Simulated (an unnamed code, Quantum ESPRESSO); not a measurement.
# Complex bands of PbSe, rock salt type, lattice constant set to 6.299 Å, part 3 of 4

Aim: how fast states decay in the gap of PbSe, rock salt type, lattice constant set to 6.299 Å.

Quantum ESPRESSO 7.5; plane-wave DFT, LDA, GBRV ultrasoft pseudopotentials; cross-check by the unnamed code with PAW datasets.

So far. Step 2 (SCF with pw.x): The run needed 10 iterations to bring the estimated error under 1e-09 Ry.

### Step 4. Complex band structure, with epsproj = 0.01

Level of this step: complex band structure by pwcond; plane-wave DFT, LDA, GBRV ultrasoft pseudopotentials (Quantum ESPRESSO).

A sensitivity test on the input.

The input, cbs.w.in:

```
&inputcond
  outdir = './out'
  prefixl = 'scf'
  band_file = 'cbs.w'
  ikind = 0
  ewind = 4.0
  epsproj = 0.01
  nz1 = 7
  energy0 = 7.44
  denergy = -0.24
/
4
  0.00000000 0.00000000 1.00000000
  0.50000000 0.00000000 1.00000000
  0.50000000 0.50000000 1.00000000
  0.25000000 0.00000000 1.00000000
40
```

Launch:

```console
> OMP_NUM_THREADS=1 mpirun -n 2 pwcond.x -in cbs.w.in > cbs.w.out
```

What it wrote:

```text
[banner, memory and clock lines left out]
Program PWCOND v.7.5 starts
[citation notice left out]

[...]
./out/scf.save/

[...]
negative rho (up, down):  2.710E-02 0.000E+00
     Reading collected, re-writing distributed wavefunctions

===== INPUT FILE containing the left lead =====

     GEOMETRY:

     lattice parameter (alat)  =       8.4170  a.u.
     the volume                =     843.2987 (a.u.)^3
     the cross section         =      70.8453 (a.u.)^2
     l of the unit cell        =       1.4142 (alat)
     number of atoms/cell      =            4
     number of atomic types    =            2

     crystal axes: (cart. coord. in units of alat)
               a(1) = (  1.0000  0.0000  0.0000 )
               a(2) = (  0.0000  1.0000  0.0000 )
               a(3) = (  0.0000  0.0000  1.4142 )

   Cartesian axes

     site n.     atom                  positions (alat units)
          1        Pb     tau(  1)=(  0.0000  0.0000  1.4142  )
          2        Se     tau(  2)=(  0.5000  0.5000  1.4142  )
          3        Pb     tau(  3)=(  0.5000  0.5000  0.7071  )
          4        Se     tau(  4)=(  0.0000  0.0000  0.7071  )

     nr1s                      =           36
     nr2s                      =           36
     nr3s                      =           48
     nr1sx                     =           36
     nr2sx                     =           36
     nr3sx                     =           48
     nr1                       =           40
     nr2                       =           40
     nr3                       =           54
     nr1x                      =           40
     nr2x                      =           40
     nr3x                      =           54

 _______________________________
  Radii of nonlocal spheres:

     type       ibeta     ang. mom.          radius (alat units)
       Pb         1         0                    0.2761
       Pb         2         0                    0.2761
       Pb         3         1                    0.2761
       Pb         4         1                    0.2761
       Pb         5         2                    0.2761
       Pb         6         2                    0.2761
       Se         1         0                    0.2148
       Se         2         0                    0.2148
       Se         3         1                    0.2148
       Se         4         1                    0.2148
       Se         5         2                    0.2148
       Se         6         2                    0.2148
----- General information -----

----- Complex band structure calculation -----

     nrx                       =           36
     nry                       =           36
     nz1                       =            7

     energy0               =         7.4E+00
     denergy               =        -2.4E-01
     nenergy               =         40
     ecut2d                =         4.0E+01
     ewind                 =         4.0E+00
     epsproj               =         1.0E-02

     number of k_|| points=    4
                       cryst. coord.
        k(    1) = (   0.0000000   0.0000000), wk =   0.2500000
        k(    2) = (   0.5000000   0.0000000), wk =   0.2500000
        k(    3) = (   0.5000000   0.5000000), wk =   0.2500000
        k(    4) = (   0.2500000   0.0000000), wk =   0.2500000
----- Information about left lead -----

     nocros                   =           36
     noins                    =           36
     norb                     =          108
     norbf                    =          108
     nrz                      =           48

      iorb      type   ibeta   ang. mom.   m       position (alat)
        1        1       1        0        1   taunew(   1)=(  0.0000  0.0000  0.0000)
        2        1       2        0        1   taunew(   2)=(  0.0000  0.0000  0.0000)
[...]
108        2       6        2        5   taunew( 108)=(  0.5000  0.5000  1.4142)
 ngper, shell number =          221          32
 ngper, n2d =          221          56
---  E-Ef =    7.4400000  k =    0.0000000   0.0000000
---  ie =          1  ik =          1
 Nchannels of the left tip =            2
 Right moving states:
   k1(2pi/a)   k2(2pi/a)   E-Ef (eV)
   0.2175026   0.0000000   7.4400000
   0.2175026   0.0000000   7.4400000
 Left moving states:
   k1(2pi/a)   k2(2pi/a)   E-Ef (eV)
  -0.2175026   0.0000000   7.4400000
  -0.2175026   0.0000000   7.4400000

---  E-Ef =    7.2000000  k =    0.0000000   0.0000000
---  ie =          2  ik =          1
 Nchannels of the left tip =            2
 Right moving states:
   k1(2pi/a)   k2(2pi/a)   E-Ef (eV)
   0.1718776   0.0000000   7.2000000
   0.1718776   0.0000000   7.2000000
 Left moving states:
   k1(2pi/a)   k2(2pi/a)   E-Ef (eV)
  -0.1718776   0.0000000   7.2000000
  -0.1718776   0.0000000   7.2000000
[... further energies and points left out ...]
---  E-Ef =   -1.6800000  k =    0.2500000   0.0000000
---  ie =         39  ik =          4
 Nchannels of the left tip =            4
 Right moving states:
   k1(2pi/a)   k2(2pi/a)   E-Ef (eV)
   0.1153540   0.0000000  -1.6800000
   0.2980707   0.0000000  -1.6800000
   0.4769918   0.0000000  -1.6800000
   0.4885352   0.0000000  -1.6800000
 Left moving states:
   k1(2pi/a)   k2(2pi/a)   E-Ef (eV)
  -0.1153540   0.0000000  -1.6800000
  -0.2980707   0.0000000  -1.6800000
  -0.4769918   0.0000000  -1.6800000
  -0.4885352   0.0000000  -1.6800000

---  E-Ef =   -1.9200000  k =    0.2500000   0.0000000
---  ie =         40  ik =          4
 Nchannels of the left tip =            3
 Right moving states:
   k1(2pi/a)   k2(2pi/a)   E-Ef (eV)
   0.1399708   0.0000000  -1.9200000
   0.3255332   0.0000000  -1.9200000
   0.4295108   0.0000000  -1.9200000
 Left moving states:
   k1(2pi/a)   k2(2pi/a)   E-Ef (eV)
  -0.1399708   0.0000000  -1.9200000
  -0.3255332   0.0000000  -1.9200000
  -0.4295108   0.0000000  -1.9200000

[...]
```

The changed values were drawn from a wide range, not chosen for quality; the comparison shows what they did here together.

Beside the run it was changed from:

| quantity | this run | unchanged run | difference |
| --- | --- | --- | --- |
| peak of the smallest κ at the zone centre (Å⁻¹) | 0.124 | 0.124 | 0 |
| peak of the smallest κ at (1/2, 0) (Å⁻¹) | 0.059 | 0.058 | 1.0e-3 |
| peak of the smallest κ at (1/2, 1/2) (Å⁻¹) | 0.117 | 0.118 | -1.0e-3 |

The physical values in this table move by up to 1.7 %.

### Step 5. Complex bands with pwcond.x, with ikind = 1

One more run, with a changed input.

The input, cbs.bad.in:

```
&inputcond
  outdir = './out'
  prefixl = 'scf'
  tran_file = 'cbs.bad.dat'
  ikind = 1
  ewind = 4.0
  epsproj = 1e-05
  nz1 = 7
  energy0 = 7.44
  denergy = -0.24
/
4
  0.00000000 0.00000000 1.00000000
  0.50000000 0.00000000 1.00000000
  0.50000000 0.50000000 1.00000000
  0.25000000 0.00000000 1.00000000
40
```

Launch:

```console
> OMP_NUM_THREADS=1 mpirun -n 2 pwcond.x -in cbs.bad.in > cbs.bad.out
```

What it wrote:

```text
[banner, memory and clock lines left out]
Program PWCOND v.7.5 starts

          URL

     ./out/scf.save/

     IMPORTANT: XC functional enforced from input :
     Exchange-correlation= PZ
                           (   1   1   0   0   0   0   0)
     Any further DFT definition will be discarded
     Please, verify this is what you really want

     Check: negative core charge=   -0.000006

     negative rho (up, down):  2.710E-02 0.000E+00
     Reading collected, re-writing distributed wavefunctions

===== INPUT FILE containing the left lead =====

     GEOMETRY:

     lattice parameter (alat)  =       8.4170  a.u.
     the volume                =     843.2987 (a.u.)^3
     the cross section         =      70.8453 (a.u.)^2
     l of the unit cell        =       1.4142 (alat)
     number of atoms/cell      =            4
     number of atomic types    =            2

     crystal axes: (cart. coord. in units of alat)
               a(1) = (  1.0000  0.0000  0.0000 )
               a(2) = (  0.0000  1.0000  0.0000 )
               a(3) = (  0.0000  0.0000  1.4142 )

   Cartesian axes

     site n.     atom                  positions (alat units)
          1        Pb     tau(  1)=(  0.0000  0.0000  1.4142  )
          2        Se     tau(  2)=(  0.5000  0.5000  1.4142  )
          3        Pb     tau(  3)=(  0.5000  0.5000  0.7071  )
          4        Se     tau(  4)=(  0.0000  0.0000  0.7071  )

     nr1s                      =           36
     nr2s                      =           36
     nr3s                      =           48
     nr1sx                     =           36
     nr2sx                     =           36
     nr3sx                     =           48
     nr1                       =           40
     nr2                       =           40
     nr3                       =           54
     nr1x                      =           40
     nr2x                      =           40
     nr3x                      =           54

 _______________________________
  Radii of nonlocal spheres:

     type       ibeta     ang. mom.          radius (alat units)
       Pb         1         0                    0.2761
       Pb         2         0                    0.2761
       Pb         3         1                    0.2761
       Pb         4         1                    0.2761
       Pb         5         2                    0.2761
       Pb         6         2                    0.2761
       Se         1         0                    0.2148
       Se         2         0                    0.2148
       Se         3         1                    0.2148
       Se         4         1                    0.2148
       Se         5         2                    0.2148
       Se         6         2                    0.2148

 %%%%%%%%%%%%%%%%%%%%%%%%%%%%%%%%%%%%%%%%%%%%%%%%%%%%%%%%%%%%%%%%%%%%%%%%%%%%%%
     Error in routine do_cond (1):
     different cut-offs on left lead and scattering region
 %%%%%%%%%%%%%%%%%%%%%%%%%%%%%%%%%%%%%%%%%%%%%%%%%%%%%%%%%%%%%%%%%%%%%%%%%%%%%%

     stopping ...
[the rest left out]
```

The program refused the input before any cycle.

The fault put into the input: a transmission asked without a scattering region (inputcond.ikind = 1).

The message: “do_cond (1): different cut-offs on left lead and scattering region”. ikind = 1 needs a scattering region, which this input doesn't give; ikind = 0 solves the crystal alone.

(Part 3 of 4 ends here.)

[Logs are printed without paths, hosts, clocks, repeated set-up lines and the standing remarks that a program may print on its own settings, such as how far it seeks lower states.]

[Hosts, paths, dates, database ids (printed as entryN), source tags and the programs' standing remarks are cut or masked in the printed files.]

[Maps of the electrostatic potential energy from the unnamed code leave out the sawtooth potential of an applied field or a dipole correction, so their vacuum need not be flat; planar profiles and work functions include it.]
